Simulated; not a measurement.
# Janus WSSe, 2 layers (53 atoms): cheaper and dearer calculations compared, part 2 of 2

One fixed geometry of Janus WSSe, 2 layers (53 atoms) is solved on a ladder of settings. A setting counts as converged where the r.m.s. difference of forces stays under 1 % of the r.m.s. force.

Kohn-Sham DFT, PBE+D4, PAW (set soft_2, large core), plane waves.

The cell: 18 W, 17 S and 18 Se. Beside vacuum, support functions can miss their usual error bounds without a warning. The levels lack spin–orbit coupling.

So far. Step 3 (Small-core PAW): Forces differ from the reference by 7.2 meV/Å r.m.s., 1.3 % of their size. Step 4 (Cutoff 350 eV): Forces differ from the reference by 1.6 meV/Å r.m.s., 0.30 % of their size, within a tolerance of 1 %; the energy by +3.2 meV/atom.

**5. Support functions high**

With localised support functions most steps grow linearly with size, though the diagonalisation grows faster unless the density matrix is cut; this run measures error and cost at this size.

This step: Kohn-Sham DFT, PBE+D4, PAW (set soft_2, large core), localised support functions (high).

input.yaml

```yaml
crystal:
  lattice:
    - [9.4668, 0.0, 0.0]
    - [-4.7334, 8.19849, 0.0]
    - [0.0, 0.0, 23.65]
  atoms:
    [... the 53 atom lines of step 2 ...]
kpoints:
  mp_grid: { grid: [2, 2, 1] }
hamiltonian:
  xc: pbe
  dispersion: d4
  pseudopotentials: { kind: paw, core: large }
scf:
  occupations: { method: fermi_dirac, width: 0.025 }
  eigensolver: { kind: { support_functions: { accuracy: high } } }
  max_iter: 150
output:
  forces: true
```

The run is started by

```sh
$ dft run input.yaml --threads 8 --pin off --max-ram 15872MiB --backend cpu --events-out ev --progress --plain --runs-dir out
```

Numbers of over 12 decimals in the logs are rounded to 6 here.

Output:

```text
Warning: scf.eigensolver.kind.support_functions: disabling space-group detection — the functions' gradient is summed over unrotated k-points, so no spatial operation reduces the k-mesh or symmetrises the density; time reversal is kept, so that k and −k are solved as one point where they differ and the mesh holds both, and exact exchange and, on two spinor components, a DFT+U term hold to it where the run has them: [...]
settings of this run that can trade accuracy for cost: scf.eigensolver.kind.support_functions [...]
[...]
Crystal: 53 atoms, lattice volume = 1835.558 Å³
Basis set: ecut = 420 eV, 35971 PW (Γ), exchange–correlation on 144×144×360 points (8 copies of the dense FFT grid, shifted against one another)
Bands: 278, of which v1, the nominal top of the filled ones, is band 231 counted from 1 (230 counted from 0)
Symmetry: 1 space group operations
k-points: 4
[...]
SCF iter   1: F=—  HF=-248686.354955 eV  |F-HF|=—  |Δ(HF+E_count)|=         —  Δρ=2.64e-2  dr2=1.25e1  ethr=1.00e-1
[...]
SCF iter  23: F=—  HF=-248722.024492 eV  |F-HF|=—  |Δ(HF+E_count)|=   3.12e-4  Δρ=7.60e-7  dr2=7.96e-9  ethr=1.00e-12  κ⁻¹=1.3e-4(r=7)
SCF iter  24: F=-248722.024609 eV  HF=-248722.024609 eV  |F-HF|=9.02e-10  |Δ(HF+E_count)|=   1.17e-4  Δρ=4.11e-7  dr2=2.65e-9  ethr=1.00e-12
SCF 1 converged in 24 iterations: F = -248722.029145 eV  dr2 = 2.65e-9
[...]
SCF converged after 24 iterations
Stability not checked: this state was not tested for a lower state beside it, because the mixer in use, unlike msr1, does not test its closes by its own steps (another_mixer; see scf.mixing.algorithm and scf.lower_state_search)
Free energy (F): -248722.029145 eV
[...]
Internal energy: -248722.029145 eV  (E = F + TS)
E sigma→0 (E₀):  -248722.029145 eV
Fermi energy:    4.514685 eV
[...]
Σ components = -248722.029145   (vs F -248722.029145, Δ=0.00e0)
--- Forces (eV/Å), atoms counted from 1 ---
  atom   1  W      0.64270840     0.87639045    -0.54019066
  atom   2  S      0.19087776    -0.17719606     0.53241913
  atom   3  Se    -0.06849509     0.06932099    -0.32333616
  atom   4  W     -0.15195753    -0.25068216    -0.06984824
[...]
atom  53  Se     0.04901827     0.11966277    -0.52536272
  max |Σ_I F_I| component: 7.00e-4 eV/Å
--- Band table (eV) ---
[...]
guard bands above this table: 40 of the run's 278 bands (output.publish_guard_bands: true publishes all)
[...]
```

Wall time 2.8 min (8 threads of Intel Xeon Platinum 8488C (Sapphire Rapids), shared host); peak memory 5.9 GiB.

The program notes that the band table was not solved further than the SCF left it and it switched symmetry off.

Keys that differ from the reference: support_functions.accuracy = "high" and scf.max_iter = 150.

Forces differ from the reference by 0.69 meV/Å r.m.s., 0.13 % of their size, well within a tolerance of 1 %; the energy by -0.91 meV/atom. It took 2.8 min and 24 cycles; the reference's time can't be set against it, since the two runs asked for unlike analyses.

**6. Functional RPBE+D4**

This functional strengthens the gradient correction of exchange, which tends to weaken binding against PBE. Besides, the parameters of the dispersion term change with the functional.

This step: Kohn-Sham DFT, RPBE+D4, PAW (set soft_2, large core), plane waves.

input.yaml, the sections that differ from step 5:

```yaml
hamiltonian:
  xc: rpbe
  dispersion: d4
  pseudopotentials: { kind: paw, core: large }
scf:
  occupations: { method: fermi_dirac, width: 0.025 }
output:
  forces: true
  populations: true
  dos:
    method: { smearing: { sigma: 0.08 } }
    de: 0.1
    projected:
      site_lists:
        S: [S]
        Se: [Se]
        W: [W]
        layer_1: [0, 1, 2, 3, 4, 5, 6, 7, 8, 9, 10, 11, 12, 13, 14, 15, 16, 17, 18, 19, 20, 21, 22, 23, 24, 25, 26]
        layer_2: [27, 28, 29, 30, 31, 32, 33, 34, 35, 36, 37, 38, 39, 40, 41, 42, 43, 44, 45, 46, 47, 48, 49, 50, 51, 52]
  eigenvalues: true
# crystal, kpoints: as in step 5
```

Output:

```text
[...]
Crystal: 53 atoms, lattice volume = 1835.558 Å³
Basis set: ecut = 420 eV, 35971 PW (Γ), exchange–correlation on 128×128×320 points (8 copies of the dense FFT grid, shifted against one another)
Bands: 284, of which v1, the nominal top of the filled ones, is band 231 counted from 1 (230 counted from 0)
Symmetry: 1 space group operations
[...]
k-points: 4
[...]
SCF iter   1: F=—  HF=-249145.806971 eV  |F-HF|=—  |Δ(HF+E_count)|=         —  Δρ=3.02e-2  dr2=2.72e1  ethr=3.10e-3  ⟨swp⟩=8.8  Hψ=6115  notcnv=0
[...]
SCF iter  15: F=—  HF=-249139.089092 eV  |F-HF|=—  |Δ(HF+E_count)|=   1.29e-8  Δρ=1.57e-6  dr2=1.02e-7  ethr=1.27e-10  ⟨swp⟩=3.0  Hψ=1513  notcnv=0  defer=185
SCF iter  16: F=-249139.089092 eV  HF=-249139.089092 eV  |F-HF|=2.18e-9  |Δ(HF+E_count)|=   7.25e-9  Δρ=6.90e-7  dr2=1.15e-8  ethr=2.16e-11  ⟨swp⟩=16.8  Hψ=6379  notcnv=0
SCF 1 converged in 16 iterations: F = -249139.089092 eV  dr2 = 1.15e-8
[...]
SCF converged after 16 iterations
Free energy (F): -249139.089092 eV
[...]
Internal energy: -249139.089092 eV  (E = F + TS)
E sigma→0 (E₀):  -249139.089092 eV
Fermi energy:    4.628541 eV
[...]
Σ components = -249139.089092   (vs F -249139.089092, Δ=0.00e0)
--- Forces (eV/Å), atoms counted from 1 ---
  atom   1  W      0.64925537     0.88855042    -0.51776018
  atom   2  S      0.19648534    -0.17839329     0.58178495
  atom   3  Se    -0.07028510     0.06965421    -0.31425206
  atom   4  W     -0.15535466    -0.25754055    -0.03981812
[...]
atom  53  Se     0.03675724     0.12078563    -0.59425511
  max |Σ_I F_I| component: 6.78e-5 eV/Å
--- Band table (eV) ---
[...]
--- Löwdin populations: 53 sites ---
  site symbol       q [e]
     0      W     13.5708
     1      S      6.1131
     2     Se      6.1039
[...]
52     Se      6.0742
  spilling = 0.009359 (of n_electrons = 462.000000)
```

Run time: 30 s. Hardware: 8 threads; peak memory 9 GiB; 3.8 min of CPU time.

Forces differ from the reference by 27 meV/Å r.m.s., 5.1 % of their size; the gap by +0.014 eV.

**7. Cost against change**

Differences are against the plane-wave reference (Kohn-Sham DFT, PBE+D4, PAW (set soft_2, large core), plane waves), whose r.m.s. force component is 0.533 eV/Å. Energies are set beside the reference only for runs with its functional, potentials and electron count. Times are for 8 threads of Intel Xeon Platinum 8488C (Sapphire Rapids), shared host. The reference's time includes the DOS and grids, which some other runs skip.

```csv
run,"Δ force, r.m.s. (meV/Å)",share of r.m.s. force (%),Δ energy (meV/atom),Δ gap (eV),cycles,time,host memory (GiB)
reference,-,-,-,-,15,33 s,8.9
small-core PAW,7.19,1.35,-,-0.0036,12,36 s,11
cutoff 350 eV,1.61,0.303,3.16,5.0e-4,15,26 s,7.0
support functions high,0.691,0.130,-0.907,0,24,2.8 min,5.9
functional RPBE+D4,27.3,5.13,-,0.0137,16,30 s,9.0
```

**8. The reference in detail**

The comparisons rest on this run, so its electronic structure is set out here.

Neighbours are counted within 3.30 Å (Se-W), 3.12 Å (W-S).

Length of the force by element and coordination:

```csv
element,coordination,atoms,mean length of the force (eV/Å),spread,least,most
S,all,17,0.854,0.363,0.259,1.57
Se,all,18,0.821,0.251,0.339,1.35
W,all,18,0.921,0.330,0.301,1.47
W,5,3,1.01,0.359,0.604,1.47
W,6,15,0.904,0.321,0.301,1.46
```

Löwdin charges by element and coordination (they lack the spilled electrons, 0.081 e an atom on average):

```csv
element,coordination,atoms,mean charge (e),spread,least,most
S,all,17,-0.0979,0.0153,-0.119,-0.0681
Se,all,18,-0.0836,0.013,-0.105,-0.0593
W,all,18,0.415,0.0093,0.390,0.426
W,5,3,0.413,0.0087,0.404,0.425
W,6,15,0.415,0.0093,0.390,0.426
```

By region:

```csv
region,atoms,mean length of the force (eV/Å)
layer 1,27,0.849
layer 2,26,0.882
```

States in the cell by windows of 1 eV, zero at the Fermi level; the larger projections on atomic orbitals stand beside the total:

```csv
from (eV),to (eV),total,layer 1,layer 2,W d,Se p,S p,Se s
-14,-13,36.5,13.6,22.8,5.4,0.5,0.5,13.6
-13,-12,0.4,0.0,0.4,0.1,0.0,0.0,0.1
-12,-9,0.0,0.0,0.0,0.0,0.0,0.0,0.0
-9,-8,0.4,0.4,0.0,0.1,0.1,0.1,0.0
-8,-7,16.3,13.4,2.6,4.0,5.1,5.0,0.3
-7,-6,33.4,14.6,18.4,9.1,11.4,9.8,0.7
-6,-5,38.2,21.3,16.5,10.0,11.6,12.2,1.3
-5,-4,39.3,19.8,18.9,12.7,10.4,13.8,0.6
-4,-3,41.2,20.1,20.4,11.8,13.3,13.9,0.5
-3,-2,41.3,21.6,18.9,14.4,15.7,8.9,0.6
-2,-1,32.7,12.1,19.7,17.1,6.5,7.2,0.3
-1,0,5.3,0.7,4.4,3.3,0.7,0.8,0.1
0,1,8.5,4.1,4.1,5.3,1.6,0.9,0.1
1,2,41.8,26.4,12.9,24.9,7.6,5.3,0.6
```

Between -26 and -14 eV lie 33 more states.

The stored curve holds about 318 of the 462 electrons; the rest, give or take the few that broadening carries across the Fermi level, lie in deeper levels below its range.

The levels nearest the highest filled one (over half full), pooled over k-points and spins:

```csv
level less the highest filled one (eV),occupation
-0.187,2
-0.185,2
-0.185,2
-0.158,2
-0.138,2
0,2
1.07,0
1.08,0
1.09,0
1.10,0
1.11,0
1.13,0
```

Planar average of the electrostatic potential energy along the normal, with the Fermi level as zero, after a running mean with a triangular window 4 Å wide at its base:

```csv
height (Å),potential energy (eV)
0.0,4.46
0.7,4.38
1.3,4.32
2.1,4.25
2.7,4.18
3.4,4.10
4.0,3.96
4.7,3.16
5.3,0.95
6.1,-3.55
6.7,-7.79
7.4,-11.67
8.1,-13.24
8.7,-13.22
9.5,-11.08
10.1,-8.27
10.8,-3.67
11.4,-1.38
12.1,-2.20
12.7,-5.09
13.5,-9.77
14.0,-11.89
14.8,-12.81
15.4,-11.86
16.1,-8.83
16.9,-4.48
17.4,-0.71
18.2,2.63
18.8,4.17
19.5,4.79
20.1,4.81
20.8,4.74
21.4,4.69
22.2,4.61
22.8,4.55
23.5,4.47
```

Valence density in the ca plane at fractional y = 0.108, with atoms of S and Se within 0.2 Å of it. It is the smooth field of the valence electrons, not physical close to the nuclei.

Ten even steps from '0' (0.0 e/Å³) to '9' (1.2 e/Å³), each cell a mean:
```
00000014566433346775200125666433346764200000
00000137546632359889510147447532369788410000
00000147214632259349621256116532368359510000
00000137546632259888410147547532369888310000
00000014666433345764200024665433346764100000
00000001233345533221000001222345432221000000
00000000112247742110000001112246522110000000
00000001233335533321000012233334432221000000
00000024666433346775200125665432346764100000
00000137536632259879511257446522259888410000
00000147214632259449621266116522368349510000
00000136546632258888410147557422369888410000
00000014565433345664200024565333346764100000
00000001222235532221000001222245433221000000
00000000111236632110000000112257632110000000
00000001233234433321000001233345533321000000
00000024666432346764200124666433346764100000
00000147536532259888510147447532369888310000
00000156215632259339621256115532378259510000
00000147546532259889510147547532369888310000
00000024565433346775200024665433346764100000
00000001222235533321000001223346533221000000
00000000112247742110000000112258632110000000
00000001233335533321000011233345433321000000
```
Columns run along c (16.0 Å, from fractional 0.16 to 0.84 of the cell), rows up along a (9.5 Å). Atoms in or near the plane, at fractional coordinates: S at (0.43, 0.22), Se at (0.30, 0.22), S at (0.43, 0.56), Se at (0.30, 0.56), S at (0.43, 0.89), Se at (0.30, 0.89), S at (0.70, 0.22), Se at (0.57, 0.22), S at (0.70, 0.55), Se at (0.57, 0.56), S at (0.70, 0.89), Se at (0.57, 0.89).

Electrostatic potential energy in the ca plane at fractional y = 0.108, with atoms of S and Se within 0.2 Å of it. With pseudopotentials it is smooth inside the atoms' cores, unlike the true potential.

Ten even steps from '0' (-69 eV) to '9' (9 eV), each cell a mean:
```
99999999999999756888888767899998656888888767
99999999999997200489997444699996100589986444
99999999999996000279996455589984000389986454
99999999999997200489997544699996101589987444
99999999999999756888888777899998756888888777
99999999999999999987778999999999999987788999
99999999999999999987678999999999999987778999
99999999999999999988778999999999999988789999
99999999999999755788888767899998646888898767
99999999999997200389997444699995000589997444
99999999999996000279996455589984000489986454
99999999999997200489997544699996101689987444
99999999999999756888888777899998767888888767
99999999999999999988778999999999999987788999
99999999999999999987778999999999999987678999
99999999999999999988788999999999999987788999
99999999999998755888888767899998656888888767
99999999999997200489997444699996100589986444
99999999999995000279996455589995000389985454
99999999999997200489997444699996101589986444
99999999999999756888888767899998756888888777
99999999999999999987778999999999999987788999
99999999999999999987678999999999999987678999
99999999999999999987778999999999999987788999
```
Columns run along c (16.0 Å, from fractional 0.06 to 0.74 of the cell; values clipped at the 3rd and 97th percentile), rows up along a (9.5 Å). Atoms in or near the plane, at fractional coordinates: S at (0.43, 0.22), Se at (0.30, 0.22), S at (0.43, 0.56), Se at (0.30, 0.56), S at (0.43, 0.89), Se at (0.30, 0.89), S at (0.70, 0.22), Se at (0.57, 0.22), S at (0.70, 0.55), Se at (0.57, 0.56), S at (0.70, 0.89), Se at (0.57, 0.89).

Mean Löwdin charges: S -0.10, Se -0.08, W +0.41 e (they miss 0.93 % of the electrons, so they add up to more than the cell's charge). Charges this small depend on the projection, at times even in sign. The largest share in the top eV of filled states is W d (60 % of the projected weight), and in the lowest eV of empty states W d (64 % of the projected weight). The potential slopes across the vacuum by 0.10 eV/Å: the slab bears a dipole, and with periodic images along the normal there is no flat vacuum level to read.

**9. Distances and neighbours**

These statistics describe the geometry on which the runs were made.

Normalised to the volume that the atoms fill. g(r), total and by pair (bins of 0.2 Å):

```csv
r (Å),total,Se-Se,Se-W,Se-S,W-W,W-S,S-S
2.20,0.05,0.00,0.00,0.00,0.00,0.23,0.00
2.40,3.80,0.00,6.60,0.00,0.00,10.50,0.00
2.60,0.72,0.00,3.15,0.00,0.00,0.00,0.00
2.80,0.00,0.00,0.00,0.00,0.00,0.00,0.00
3.00,0.08,0.71,0.00,0.00,0.00,0.00,0.00
3.20,4.60,11.41,0.00,2.96,12.11,0.00,12.07
3.40,0.00,0.00,0.00,0.00,0.00,0.00,0.00
3.60,0.00,0.00,0.00,0.00,0.00,0.00,0.00
3.80,0.09,0.00,0.00,0.00,0.00,0.39,0.00
4.00,1.61,0.00,3.73,0.00,0.00,3.47,0.00
4.20,0.00,0.00,0.00,0.00,0.00,0.00,0.00
4.40,0.86,0.00,0.00,3.96,0.00,0.00,0.00
4.60,1.11,0.00,0.00,5.10,0.00,0.00,0.00
4.80,0.00,0.00,0.00,0.00,0.00,0.00,0.00
5.00,1.60,0.00,2.75,0.00,0.00,4.45,0.00
5.20,1.02,0.00,3.05,0.00,0.00,1.44,0.00
5.40,1.17,3.45,0.00,0.00,3.45,0.00,3.61
5.60,0.18,0.58,0.00,0.00,0.58,0.00,0.41
5.80,0.01,0.00,0.06,0.00,0.00,0.00,0.00
6.00,0.26,0.00,0.79,0.00,0.00,0.35,0.00
6.20,0.52,1.20,0.00,0.21,1.14,0.51,0.95
6.40,1.76,2.32,0.00,4.37,2.38,0.00,2.55
6.60,0.07,0.00,0.07,0.00,0.00,0.24,0.00
6.80,1.67,0.00,3.87,0.00,0.00,3.54,0.00
7.00,0.62,0.00,0.00,2.63,0.00,0.22,0.00
7.20,1.01,2.35,0.00,1.04,2.37,0.00,2.34
7.40,0.39,0.00,0.70,0.00,0.00,1.06,0.00
7.60,0.09,0.00,0.37,0.00,0.00,0.02,0.00
```

Bonds by pair of elements; cutoffs follow the first minimum of g(r), held within bounds set by covalent radii, and pairs that aren't listed don't count as bonded:

```csv
pair A-B,cutoff (Å),bonds,mean length (Å),spread (Å),shortest (Å),B about A,A about B
Se-W,3.3,54,2.50,0.025,2.44,3,3
W-S,3.12,51,2.38,0.024,2.30,2.83,3
```

How many atoms have how many bonded neighbours:

```csv
element,mean,3,5,6
S,3,17,0,0
Se,3,18,0,0
W,5.83,0,3,15
```

First main peaks of g(r), for some of the pairs, lie near 3.15 Å (Se-Se), 2.49 Å (Se-W), 3.16 Å (W-W), 2.37 Å (W-S) and 3.15 Å (S-S). By these cutoffs all S atoms have 3, all Se atoms have 3 and 83 % of W atoms have 6 bonded neighbours.

Local excerpt of 12 atoms (numbers count through the whole input) about W31, which has 5 bonded neighbours where the commonest count for W is 6; x, y, z are measured from there.

```csv
atom,x,y,z,distance (Å),bonds,Löwdin charge (e),Fx,Fy,Fz (eV/Å)
W31,0.00,0.00,0.00,0.00,5,0.41,0.09,1.47,-0.10
S32,1.57,-0.91,1.50,2.36,3,-0.10,0.16,0.56,0.93
S49,-1.58,-0.87,1.54,2.37,3,-0.09,0.47,0.02,0.88
Se50,-1.56,-0.88,-1.69,2.47,3,-0.06,0.05,-0.09,-0.67
Se33,1.57,-0.93,-1.69,2.49,3,-0.08,0.10,0.71,-0.61
Se35,-0.04,1.83,-1.72,2.51,3,-0.10,0.93,-0.10,-0.04
W45,-1.54,-2.70,0.00,3.11,6,0.41,-0.65,-0.07,0.53
W48,-3.12,0.02,0.02,3.12,6,0.42,-0.38,0.26,-0.30
W34,-1.53,2.75,-0.01,3.15,5,0.40,0.02,-0.38,0.46
W28,1.58,-2.74,-0.03,3.16,6,0.39,0.04,0.04,0.92
W42,1.59,2.75,-0.01,3.18,5,0.42,-0.87,-0.31,-0.14
W39,3.18,0.06,0.02,3.18,6,0.42,-1.00,-0.44,0.03
```

The column of bonds counts only the pairs Se-W within 3.30 Å, W-S within 3.12 Å; other neighbours, such as metal atoms beside each other in a compound, aren't counted, and periodic images can show an atom twice.

**10. Summary of results**

```yaml
free_energy_per_atom: -4692.8676 eV/atom
r_m_s_force_component: 0.5328 eV/Å
spacing_of_highest_filled_and_lowest_empty_level: 1.069 eV
wall_time_of_the_5_dft_runs: 4.9 min
```

What this shows: No finished run tests a higher cutoff or a denser k-mesh on its own, so convergence there is open. Of the numerical variants, support functions high (0.13 %) and cutoff 350 eV (0.30 %) stay within 1 % of the reference. Among the changes of functional, dispersion, potentials or spin set against this reference, functional RPBE+D4 moves the forces most, by 27 meV/Å r.m.s. (5.1 %). At 53 atoms the run with support functions high takes roughly 5.0 times the time of plane waves (whose run also made extra analyses, so the like-for-like ratio is larger), in 24 SCF cycles against 15. Differences between support functions and plane waves include what basis error the plane-wave run still has.

Between filled and empty levels lie 1.07 eV on the run's k-points; the mesh holds the band edges only if they fold onto it, so the gap at this level can be narrower or closed. Counting bonds as in the table, all S atoms have 3, all Se atoms have 3 and 83 % of W atoms have 6 bonded neighbours.

What to keep in mind: The geometry was built by rule, was displaced at random and isn't relaxed at this level: its force components are 0.53 eV/Å r.m.s. The slab bears a dipole and has periodic images along its normal, so a spurious field crosses the vacuum.

[Logs are printed without paths, hosts, clocks, repeated set-up lines and the standing remarks that a program may print on its own settings, such as how far it seeks lower states.]

[Hosts, paths, dates, database ids (printed as entryN), source tags and the programs' standing remarks are cut or masked in the printed files.]
